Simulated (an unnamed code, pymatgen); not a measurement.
# What does BaZn6Si look like in a diffractometer?

Space group Amm2 (no. 38), a = 4.3673 Å, b = 5.1934 Å, c = 15.5495 Å.

| site | atom | x | y | z |
| --- | --- | --- | --- | --- |
| 2b | Ba | 1/2 | 0 | 0.2054 |
| 2a | Zn | 0 | 1/2 | 0.3771 |
| 2a | Zn | 0 | 0 | 0.3794 |
| 4d | Zn | 0 | 0.2399 | 0.0513 |
| 4e | Zn | 1/2 | 0.7456 | 0.4254 |
| 2b | Si | 1/2 | 1/2 | 0.0670 |

The structure is made up (other elements in a known structure type) and was relaxed with DFT (PBE) in that symmetry; it need not be stable.

Predict the lines for neutrons of λ = 2.52 Å, 0° to 80° (lines of intensity 1 or more), with no thermal factor.

| 2θ (°) | d (Å) | I | hkl |
| --- | --- | --- | --- |
| 18.653 | 7.7748 | 68.8 | 002 |
| 29.641 | 4.9259 | 2.5 | 011 |
| 37.825 | 3.8874 | 6.3 | 004 |
| 38.648 | 3.8077 | 2.5 | 102 |
| 40.174 | 3.6687 | 8.1 | 013 |
| 45.358 | 3.2679 | 2.9 | 111 |
| 51.434 | 2.9037 | 37.2 | 104 |
| 53.301 | 2.8091 | 13.9 | 113 |
| 56.360 | 2.6681 | 3.5 | 015 |
| 58.181 | 2.5916 | 31.5 | 006 |
| 61.538 | 2.4630 | 16.6 | 022 |
| 67.201 | 2.2768 | 6.0 | 115 |
| 68.853 | 2.2287 | 19.2 | 106 |
| 70.481 | 2.1837 | 44.0 | 200 |
| 71.398 | 2.1593 | 4.1 | 024 |
| 71.935 | 2.1453 | 100.0 | 122 |
| 73.645 | 2.1023 | 12.4 | 202 |
| 78.272 | 1.9963 | 1.0 | 211 |

The strongest lines are 122 at 71.94°, 002 at 18.65° and 200 at 70.48°. These are simulated lines (pymatgen; kinematic powder neutron diffraction, constant wavelength, bound coherent scattering lengths of natural elements, Lorentz factor 1/(sin² θ cos θ), nuclear scattering alone).

Intensity goes as |F|² × multiplicity × Lorentz factor, with F = Σ b exp(−B s²) × Σ exp 2πi(hx + ky + lz) over the elements, s = sin θ/λ (b in fm):

| hkl | s (Å⁻¹) | Ba: b·T × phase sum | Zn: b·T × phase sum | Si: b·T × phase sum | abs F | m | L | I |
| --- | --- | --- | --- | --- | --- | --- | --- | --- |
| 122 | 0.233 | 5.07 × (1.69-1.06i) | 5.68 × (-0.65-9.60i) | 4.15 × (-1.33-1.49i) | 66.1 | 8 | 3.6 | 100.0 |
| 102 | 0.131 | 5.07 × (1.69-1.06i) | 5.68 × (0.99+1.63i) | 4.15 × (-1.33-1.49i) | 9.0 | 4 | 9.7 | 2.5 |
| 015 | 0.187 | 5.07 × (1.97+0.34i) | 5.68 × (0.00+0.28i) | 4.15 × (1.02-1.72i) | 14.7 | 4 | 5.1 | 3.5 |

For 122, |F| is 76 % of what all atoms in phase would give; for 102 it is 10 %.

Run times and hardware (BaZn6Si), all on 4 threads of Intel Xeon 6975P-C (Granite Rapids), shared host:

| program | run | level | atoms | k-mesh | cutoff | wall time |
| --- | --- | --- | --- | --- | --- | --- |
| pymatgen | neutron powder pattern | – | – | – | – | 0.93 s |
| unnamed code | cell relaxation | PBE | 8 | 6×5×5 | 420 eV | 90 s |

[A formula made up here can match a known compound.]
